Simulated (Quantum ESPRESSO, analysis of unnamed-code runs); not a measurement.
# Vibrations at Zn_Al-H in AlP (F-43m) from displaced atoms (Quantum ESPRESSO)

Aim: the highest vibrational modes at Zn_Al-H in AlP (F-43m), charge 0, from forces under small displacements. Model: a cell of 64 host atoms with 1 Zn put on a site of the host and 1 H added.

Calculated with Quantum ESPRESSO 7.5; Quantum ESPRESSO plane-wave DFT, PBE, GBRV 1.5 PBE potentials; relaxation and finite-displacement force constants of a defect supercell.

### 1. The starting structure

The cell holds 65 atoms: 31 Al, 32 P, 1 Zn and 1 H. Cell: a = 11.011 Å, b = 11.011 Å, c = 11.011 Å, α = 90.0°, β = 90.0°, γ = 90.0°. It derives from AlP. Nearest the centre at fractional (0.375, 0.375, 0.375): P8 at 0.17 Å, H65 at 1.48 Å, Zn57 at 2.33 Å, Al34 at 2.35 Å, Al19 at 2.44 Å, Al12 at 2.44 Å, P46 at 3.87 Å, P38 at 3.88 Å.

The host's cell was relaxed beforehand at this level; the supercell's shortest repeat is 11.0 Å, and it is sampled at the zone centre.

### 2. Relaxation

Harmonic modes want a structure without forces; the start is slightly displaced and has no symmetry.

pw.in

```
&CONTROL
  calculation = 'relax'
  prefix = 'pwscf'
  outdir = './tmp'
  pseudo_dir = './pseudo'
  tprnfor = .true.
  disk_io = 'low'
  nstep = 90
  forc_conv_thr = 0.00047
  etot_conv_thr = 0.0001
/
&SYSTEM
  ibrav = 0
  nat = 65
  ntyp = 4
  ecutwfc = 45
  ecutrho = 360
  nbnd = 145
  occupations = 'smearing'
  smearing = 'fd'
  degauss = 0.00073499
  nosym = .true.
/
&ELECTRONS
  conv_thr = 6d-08
  electron_maxstep = 100
  mixing_beta = 0.5
/
&IONS
  ion_dynamics = 'bfgs'
/
ATOMIC_SPECIES
Al    26.9815 al_pbe_v1.uspp.F.UPF
P     30.9738 p_pbe_v1.5.uspp.F.UPF
Zn    65.3800 zn_pbe_v1.uspp.F.UPF
H      1.0080 h_pbe_v1.4.uspp.F.UPF
CELL_PARAMETERS angstrom
  11.0114430712    0.0000000000    0.0000000000
   0.0000000000    0.0000000000  -11.0114430712
   0.0000000000   11.0114430712    0.0000000000
ATOMIC_POSITIONS angstrom
Al    -0.0019991516    0.0113885208   -0.0118540556
Al    -0.0182758946    2.7500846048   -2.7781047598
Al     2.7525988043    2.7654661119   -0.0104049168
Al     2.7405567011   -0.0021936785   -2.7547609049
P      1.3732470059    4.1380159711   -1.3735433961
P      1.3771820136    1.3845143065   -4.1301982694
P      4.1226124220    1.3594343951   -1.3782912595
P      4.0237826516    4.1780050900   -4.0109797663
Al    -0.0083914101    5.4962769935   -0.0068122766
Al    -0.0059009780    8.2464419319   -2.7648954282
Al     2.7582908553    8.2486294207   -0.0119079765
Al     2.6888640505    5.4884458315   -2.7014439064
P      1.3417851295    9.6595853656   -1.3869299058
P      1.3830835673    6.8932291779   -4.1495949237
P      4.1219761402    6.8700553958   -1.3816708745
P      4.1257721028    9.6294904065   -4.1181178301
Al     0.0125523872   -0.0019412224   -5.5005565579
Al     0.0162804327    2.7685874856   -8.2539343465
Al     2.6360024524    2.6560292754   -5.3661396033
Al     2.7403085781    0.0124667636   -8.2825973359
P      1.3630125236    4.1105736930   -6.8642963363
P      1.3517068337    1.3689317096   -9.6152072010
P      4.1327223230    1.3785159202   -6.8781023528
P      4.1159430303    4.1394794600   -9.6488729246
Al     0.0092035205    5.5075264593   -5.5110481918
Al     0.0074026084    8.2704222368   -8.2599413543
Al     2.7466680439    8.2494150369   -5.5112180211
Al     2.7772891461    5.5123381498   -8.2813240208
P      1.3806871078    9.6406177675   -6.9002873283
P      1.3586306681    6.9028748843   -9.6509245763
P      4.1165619050    6.8833174626   -6.9043848972
P      4.1484562498    9.6295068433   -9.6598191068
Al     5.4913125442    0.0037417983    0.0095741690
Al     5.5151301341    2.8373062089   -2.7414594570
Al     8.2519932745    2.7496578822    0.0016458711
Al     8.2487718679   -0.0092233503   -2.7692242329
P      6.8962362902    4.1414028042   -1.3533170776
P      6.9023824232    1.4171814447   -4.1227139397
P      9.6166091928    1.4016430845   -1.3826671412
P      9.6211312363    4.1167076573   -4.1469484778
Al     5.5166140938    5.5314111244   -0.0112470415
Al     5.5357141800    8.2647596820   -2.7221662724
Al     8.2366330808    8.2624590130    0.0089514311
Al     8.2719416323    5.5135206699   -2.7543307478
P      6.9026012062    9.6481051633   -1.3879351006
P      6.8555510907    6.8698101626   -4.1376755343
P      9.6383043748    6.8874662911   -1.3834638044
P      9.6240264622    9.6287019084   -4.1298757697
Al     5.5141943141   -0.0088026935   -5.5024556460
Al     5.4935487898    2.7501448821   -8.2781615019
Al     8.2380229481    2.7517651631   -5.5002351247
Al     8.2629316877   -0.0139197191   -8.2503117265
P      6.8840026421    4.1421731508   -6.8857463923
P      6.8778368931    1.3882432267   -9.6293835228
P      9.6275141791    1.3805404101   -6.8711293290
P      9.6281726897    4.1398479719   -9.6142470668
Zn     5.5069149973    5.3711557733   -5.5432742578
Al     5.4710136850    8.2793271160   -8.2562047989
Al     8.2393062975    8.2627888932   -5.5260216922
Al     8.2487491965    5.4832902526   -8.2496523972
P      6.8768126736    9.6534989722   -6.8875157666
P      6.8856749152    6.8860958944   -9.6537986020
P      9.5973070616    6.8947377641   -6.9037297363
P      9.6321780945    9.6397552447   -9.6481334756
H      4.9525297239    5.0619616793   -4.9323141916
K_POINTS gamma
```

Command:

```
OMP_NUM_THREADS=1 mpirun -n 4 pw.x -in pw.in > pw.out
```

Output:

```text
[shortened: banners, details of potentials and solvers, and blank lines are left out]
     gamma-point specific algorithms are used
     bravais-lattice index     =            0
     lattice parameter (alat)  =      20.8086  a.u.
     unit-cell volume          =    9010.0938 (a.u.)^3
     number of atoms/cell      =           65
     number of atomic types    =            4
     number of electrons       =       274.00
     number of Kohn-Sham states=          145
     kinetic-energy cutoff     =      45.0000  Ry
     charge density cutoff     =     360.0000  Ry
     scf convergence threshold =      6.0E-08
     mixing beta               =       0.5000
     number of iterations used =            8  plain     mixing
     energy convergence thresh.=      1.0E-04
     force convergence thresh. =      4.7E-04
     Exchange-correlation=  SLA  PW   PBX  PBC
                           (   1   4   3   4   0   0   0)
     nstep                     =           90
     crystal axes: (cart. coord. in units of alat)
               a(1) = (   1.000000   0.000000   0.000000 )
               a(2) = (   0.000000   0.000000  -1.000000 )
               a(3) = (   0.000000   1.000000   0.000000 )
     PseudoPot. # 1 for Al read from file:
     al_pbe_v1.uspp.F.UPF
     Pseudo is Ultrasoft + core correction, Zval =  3.0
[...]
PseudoPot. # 2 for P  read from file:
     p_pbe_v1.5.uspp.F.UPF
     Pseudo is Ultrasoft + core correction, Zval =  5.0
[...]
PseudoPot. # 3 for Zn read from file:
     zn_pbe_v1.uspp.F.UPF
     Pseudo is Ultrasoft, Zval = 20.0
[...]
PseudoPot. # 4 for H  read from file:
     h_pbe_v1.4.uspp.F.UPF
     Pseudo is Ultrasoft, Zval =  1.0
     atomic species   valence    mass     pseudopotential
     Al                3.00    26.98150     Al( 1.00)
     P                 5.00    30.97380     P ( 1.00)
     Zn               20.00    65.38000     Zn( 1.00)
     H                 1.00     1.00800     H ( 1.00)
     No symmetry found
     site n.     atom                  positions (alat units)
         1        Al     tau(   1) = (  -0.0001816   0.0010342  -0.0010765  )
         2        Al     tau(   2) = (  -0.0016597   0.2497479  -0.2522925  )
         3        Al     tau(   3) = (   0.2499762   0.2511447  -0.0009449  )
         4        Al     tau(   4) = (   0.2488826  -0.0001992  -0.2501726  )
[...]
number of k points=     1  Fermi-Dirac smearing, width (Ry)=  0.0007
                       cart. coord. in units 2pi/alat
        k(    1) = (   0.0000000   0.0000000   0.0000000), wk =   2.0000000
     Dense  grid:   519643 G-vectors     FFT dimensions: ( 125, 125, 125)
     Smooth grid:   183911 G-vectors     FFT dimensions: (  90,  90,  90)
     starting charge     273.9183, renormalised to     274.0000
     Self-consistent Calculation
     iteration #  1     ecut=    45.00 Ry     beta= 0.50
     total energy              =   -1168.43799151 Ry
     estimated scf accuracy    <       3.35733501 Ry
     iteration #  2     ecut=    45.00 Ry     beta= 0.50
     total energy              =   -1168.97342816 Ry
     estimated scf accuracy    <       0.44407056 Ry
     iteration #  3     ecut=    45.00 Ry     beta= 0.50
     total energy              =   -1169.01600285 Ry
     estimated scf accuracy    <       0.16653276 Ry
[...]
c_bands:  2 eigenvalues not converged
[...]
estimated scf accuracy    <       0.00000113 Ry
[... 256 further cycles ...]
     iteration #  6     ecut=    45.00 Ry     beta= 0.50
     total energy              =   -1169.85504480 Ry
     estimated scf accuracy    <          6.0E-09 Ry
     iteration #  7     ecut=    45.00 Ry     beta= 0.50
     total energy              =   -1169.85504481 Ry
     estimated scf accuracy    <          8.8E-10 Ry
     iteration #  8     ecut=    45.00 Ry     beta= 0.50
     End of self-consistent calculation
          k = 0.0000 0.0000 0.0000 ( 22981 PWs)   bands (ev):
  -120.4454 -74.6836 -74.5594 -74.5593  -6.5747  -6.0220  -5.6770  -5.6764
    -5.6620  -5.6615  -5.6411  -5.3615  -5.0310  -5.0295  -5.0181  -5.0171
    -5.0164  -5.0155  -5.0154  -5.0109  -4.9924  -4.9914  -4.9604  -4.9177
    -4.8860  -4.8849  -4.8592  -4.3911  -4.2596  -4.2588  -4.2198  -4.2052
[...]
7.5459
     the Fermi energy is     5.6429 ev
!    total energy              =   -1169.85504481 Ry
     estimated scf accuracy    <          3.5E-10 Ry
     smearing contrib. (-TS)   =       0.00000000 Ry
     internal energy E=F+TS    =   -1169.85504481 Ry
     The total energy is F=E-TS. E is the sum of the following terms:
     one-electron contribution =    -533.46413469 Ry
     hartree contribution      =     382.32888129 Ry
     xc contribution           =    -366.13610540 Ry
     ewald contribution        =    -652.58368600 Ry
     convergence has been achieved in   8 iterations
     Forces acting on atoms (cartesian axes, Ry/au):
     atom    1 type  1   force =    -0.00004600    0.00009464    0.00033857
     atom    2 type  1   force =    -0.00028172    0.00006230    0.00002812
     atom    3 type  1   force =     0.00019391    0.00002943    0.00015953
     atom    4 type  1   force =     0.00027368   -0.00031662    0.00016556
[...]
Total force =     0.002637     Total SCF correction =     0.000044
     Energy error            =      1.7E-05 Ry
     Gradient error          =      5.8E-04 Ry/Bohr
     number of scf cycles    =  33
     number of bfgs steps    =  32
     energy             old  =   -1169.8550274136 Ry
     energy             new  =   -1169.8550448055 Ry
     CASE: energy            _new < energy            _old
     new trust radius        =       0.0139799951 bohr
     new conv_thr            =       0.0000000006 Ry
ATOMIC_POSITIONS (angstrom)
Al              -0.0101828457       -0.0010250135        0.0011826521
Al              -0.0232420743        2.7527698958       -2.7492162570
Al               2.7408178686        2.7521304028        0.0166924108
Al               2.7424781307       -0.0102195416       -2.7509676031
[...]
Self-consistent Calculation
     iteration #  1     ecut=    45.00 Ry     beta= 0.50
     total energy              =   -1169.85505202 Ry
     estimated scf accuracy    <       0.00000747 Ry
     iteration #  2     ecut=    45.00 Ry     beta= 0.50
     total energy              =   -1169.85505255 Ry
     estimated scf accuracy    <       0.00000145 Ry
     iteration #  3     ecut=    45.00 Ry     beta= 0.50
     total energy              =   -1169.85505272 Ry
     estimated scf accuracy    <       0.00000040 Ry
[...]
estimated scf accuracy    <       0.00000004 Ry
     iteration #  5     ecut=    45.00 Ry     beta= 0.50
     total energy              =   -1169.85505285 Ry
     estimated scf accuracy    <       0.00000001 Ry
     iteration #  6     ecut=    45.00 Ry     beta= 0.50
     total energy              =   -1169.85505285 Ry
     estimated scf accuracy    <          1.3E-09 Ry
     iteration #  7     ecut=    45.00 Ry     beta= 0.50
     End of self-consistent calculation
          k = 0.0000 0.0000 0.0000 ( 22981 PWs)   bands (ev):
  -120.4457 -74.6839 -74.5597 -74.5596  -6.5747  -6.0216  -5.6770  -5.6764
    -5.6621  -5.6617  -5.6412  -5.3611  -5.0308  -5.0298  -5.0179  -5.0170
    -5.0165  -5.0157  -5.0153  -5.0108  -4.9924  -4.9917  -4.9607  -4.9173
    -4.8858  -4.8852  -4.8591  -4.3912  -4.2595  -4.2591  -4.2194  -4.2050
[...]
7.5459
     the Fermi energy is     5.6429 ev
!    total energy              =   -1169.85505285 Ry
     estimated scf accuracy    <          3.1E-10 Ry
     smearing contrib. (-TS)   =       0.00000000 Ry
     internal energy E=F+TS    =   -1169.85505285 Ry
     The total energy is F=E-TS. E is the sum of the following terms:
     one-electron contribution =    -533.45411154 Ry
     hartree contribution      =     382.32361596 Ry
     xc contribution           =    -366.13604605 Ry
     ewald contribution        =    -652.58851122 Ry
     convergence has been achieved in   7 iterations
     Forces acting on atoms (cartesian axes, Ry/au):
     atom    1 type  1   force =    -0.00003576   -0.00000912    0.00027350
     atom    2 type  1   force =    -0.00020003    0.00012009   -0.00002065
     atom    3 type  1   force =     0.00014952    0.00004861    0.00010418
     atom    4 type  1   force =     0.00015736   -0.00029840    0.00012705
[...]
Total force =     0.002062     Total SCF correction =     0.000040
     Energy error            =      8.0E-06 Ry
     Gradient error          =      4.3E-04 Ry/Bohr
     bfgs converged in  34 scf cycles and  33 bfgs steps
     (criteria: energy <  1.0E-04 Ry, force <  4.7E-04 Ry/Bohr)
     End of BFGS Geometry Optimization
     Final energy             =   -1169.8550528529 Ry
Begin final coordinates
ATOMIC_POSITIONS (angstrom)
Al              -0.0101828457       -0.0010250135        0.0011826521
Al              -0.0232420743        2.7527698958       -2.7492162570
Al               2.7408178686        2.7521304028        0.0166924108
Al               2.7424781307       -0.0102195416       -2.7509676031
[...]
End final coordinates
   JOB DONE.
```

Run time: 27 min. Hardware: 4 MPI ranks of Arm Neoverse V2, shared host; peak memory 2.9 GiB.

The steps of the relaxation (22 of 34):

```
step  energy less that of the first step (eV)
   0                                   0.0000
   2                                 -10.0406
   3                                 -10.5516
   5                                 -10.8123
   6                                 -10.9095
   8                                 -10.9873
   9                                 -11.0007
  11                                 -11.0121
  13                                 -11.0162
  14                                 -11.0174
  16                                 -11.0191
  17                                 -11.0197
  19                                 -11.0207
  20                                 -11.0211
  22                                 -11.0216
  24                                 -11.0222
  25                                 -11.0225
  27                                 -11.0228
  28                                 -11.0229
  30                                 -11.0233
  31                                 -11.0235
  33                                 -11.0239
```

The atoms that moved most (Å):

```
atom      dx      dy      dz  length
Zn57   0.356   0.504  -0.323   0.696
 H65  -0.225  -0.297   0.203   0.424
  P8  -0.110  -0.251   0.090   0.289
Al19   0.040   0.031  -0.175   0.183
Al34   0.017  -0.153   0.059   0.164
 P46   0.071   0.067   0.039   0.105
 P53   0.038  -0.039  -0.041   0.068
 P31  -0.024   0.051  -0.026   0.062
```

First to last step the energy falls by 11.024 eV; the largest move, 0.70 Å, is that of Zn57.

### 3. Displaced atoms

Forces at +u and −u give one row of force constants by a central difference; the threshold is tighter, since small differences of forces are read.

3 atoms, the light atom and those nearest to it (P8, Zn57 and H65) are moved by ±0.015 Å along x, y and z, one at a time: 18 runs. The first:

pw.in

```
&CONTROL
  calculation = 'scf'
  prefix = 'pwscf'
  outdir = './tmp'
  pseudo_dir = './pseudo'
  tprnfor = .true.
  disk_io = 'low'
/
&SYSTEM
  ibrav = 0
  nat = 65
  ntyp = 4
  ecutwfc = 45
  ecutrho = 360
  nbnd = 145
  occupations = 'smearing'
  smearing = 'fd'
  degauss = 0.00073499
  nosym = .true.
/
&ELECTRONS
  conv_thr = 1d-09
  electron_maxstep = 100
  mixing_beta = 0.5
  startingpot = 'file'
  startingwfc = 'file'
/
ATOMIC_SPECIES
Al    26.9815 al_pbe_v1.uspp.F.UPF
P     30.9738 p_pbe_v1.5.uspp.F.UPF
Zn    65.3800 zn_pbe_v1.uspp.F.UPF
H      1.0080 h_pbe_v1.4.uspp.F.UPF
CELL_PARAMETERS angstrom
  11.0114430712    0.0000000000    0.0000000000
   0.0000000000    0.0000000000  -11.0114430712
   0.0000000000   11.0114430712    0.0000000000
ATOMIC_POSITIONS angstrom
Al    -0.0101828457   -0.0010250135    0.0011826521
Al    -0.0232420743    2.7527698958   -2.7492162570
[... 5 atom lines left out ...]
P      3.9284136324    3.9265958994   -3.9206416799
[... 3 atom lines left out ...]
Al     2.6704573089    5.5391409228   -2.6781043012
[... 6 atom lines left out ...]
Al     2.6762100988    2.6873299107   -5.5415819167
[... 14 atom lines left out ...]
Al     5.5320271788    2.6846853593   -2.6826867145
[... 22 atom lines left out ...]
Zn     5.8624262078    5.8750104618   -5.8666406695
[... 7 atom lines left out ...]
H      4.7270596576    4.7654148577   -4.7293037706
K_POINTS gamma
```

Output:

```text
[shortened: banners, details of potentials and solvers, and blank lines are left out]
[banner, memory and clock lines left out]
     gamma-point specific algorithms are used
     bravais-lattice index     =            0
     lattice parameter (alat)  =      20.8086  a.u.
     unit-cell volume          =    9010.0938 (a.u.)^3
     number of atoms/cell      =           65
     number of atomic types    =            4
     number of electrons       =       274.00
     number of Kohn-Sham states=          145
     kinetic-energy cutoff     =      45.0000  Ry
     charge density cutoff     =     360.0000  Ry
     scf convergence threshold =      1.0E-09
     mixing beta               =       0.5000
     number of iterations used =            8  plain     mixing
     Exchange-correlation=  SLA  PW   PBX  PBC
                           (   1   4   3   4   0   0   0)
     crystal axes: (cart. coord. in units of alat)
               a(1) = (   1.000000   0.000000   0.000000 )
[...]
The initial density is read from file :
     ./tmp/pwscf.save/charge-density
     Self-consistent Calculation
     iteration #  1     ecut=    45.00 Ry     beta= 0.50
     total energy              =   -1169.85304622 Ry
     estimated scf accuracy    <       0.00589202 Ry
     iteration #  2     ecut=    45.00 Ry     beta= 0.50
[...]
total energy              =   -1169.85491804 Ry
     estimated scf accuracy    <          3.4E-09 Ry
     iteration # 10     ecut=    45.00 Ry     beta= 0.50
[...]
k = 0.0000 0.0000 0.0000 ( 22981 PWs)   bands (ev):
  -120.4460 -74.6843 -74.5600 -74.5599  -6.5762  -6.0305  -5.6770  -5.6764
[...]
the Fermi energy is     5.6435 ev
!    total energy              =   -1169.85491804 Ry
     estimated scf accuracy    <          6.6E-10 Ry
[...]
convergence has been achieved in  10 iterations
     Forces acting on atoms (cartesian axes, Ry/au):
     atom    1 type  1   force =    -0.00005729    0.00000478    0.00026001
[...]
Total force =     0.012651     Total SCF correction =     0.000064
```

Wall time 51 s (4 MPI ranks); peak memory 2.5 GiB.

Force on H65 when it is itself moved (eV/Å):

```
move       Fx       Fy       Fz
  −x   0.1154   0.1017  -0.1080
  +x  -0.0973  -0.0969   0.0851
  −y   0.1099   0.1123  -0.1105
  +y  -0.0887  -0.1099   0.0871
  −z  -0.0862  -0.0964   0.0952
  +z   0.1069   0.1012  -0.1155
```

The 18 runs took 18 min together.

### 4. The modes

The force constants among the moved atoms are symmetrised, corrected on the diagonal by the sum over all atoms, weighted by the masses and diagonalised.

Frequencies (cm⁻¹): 113, 195, 196, 239, 289, 291, 439, 440, 2370.

The highest, neighbours within 1.3 cm⁻¹ together:

```
mode (cm⁻¹)  modes  mostly on  share
       2370      1        H65   0.97
        439      2        H65   0.77
        291      1         P8   0.78
        289      1         P8   0.77
        239      1         P8   0.93
        195      2       Zn57   0.99
        113      1       Zn57   0.96
```

With one mass changed (modes that lie mostly on that atom and can be followed):

```
atom  new mass (u)  mode (cm⁻¹)  with the new mass (cm⁻¹)  old over new
 H65         2.014         2370                      1699         1.395
 H65         2.014          440                       361         1.218
 H65         2.014          439                       362         1.214
```

### 5. Summary of results

```json
{
 "atoms displaced": "3",
 "highest modes": "2370, 439 (2 modes), 291, 289 cm⁻¹",
 "highest mode lies on": "H65, share 0.97"
}
```

In words: The highest mode lies at 2370 cm⁻¹, with a share of 0.97 on H65. In the relaxed cell the nearest neighbours of H65 are P8 at 1.42 Å, Zn57 at 1.95 Å and Al12 at 3.01 Å. A mass of 2.01 u on H65 moves the 2370 cm⁻¹ mode to 1699 cm⁻¹, a ratio of 1.395 against 1.414 for the atom alone on a fixed wall. The host's spectrum isn't part of this session; modes inside it are discrete here only because the other atoms are held. The runs told in this session's steps took 45 min of wall time together, on 4 MPI ranks. Limits: harmonic modes at zero temperature, one cell at the zone centre, and PBE's own bond lengths, which move frequencies by a few per cent; hydrogen in a bridge or a short hydrogen bond is strongly anharmonic, and modes on the outer displaced atoms depend on the cut.

[Logs are printed without paths, hosts, clocks, repeated set-up lines and the standing remarks that a program may print on its own settings, such as how far it seeks lower states.]

[Hosts, paths, dates, database ids (printed as entryN), source tags and the programs' standing remarks are cut or masked in the printed files.]
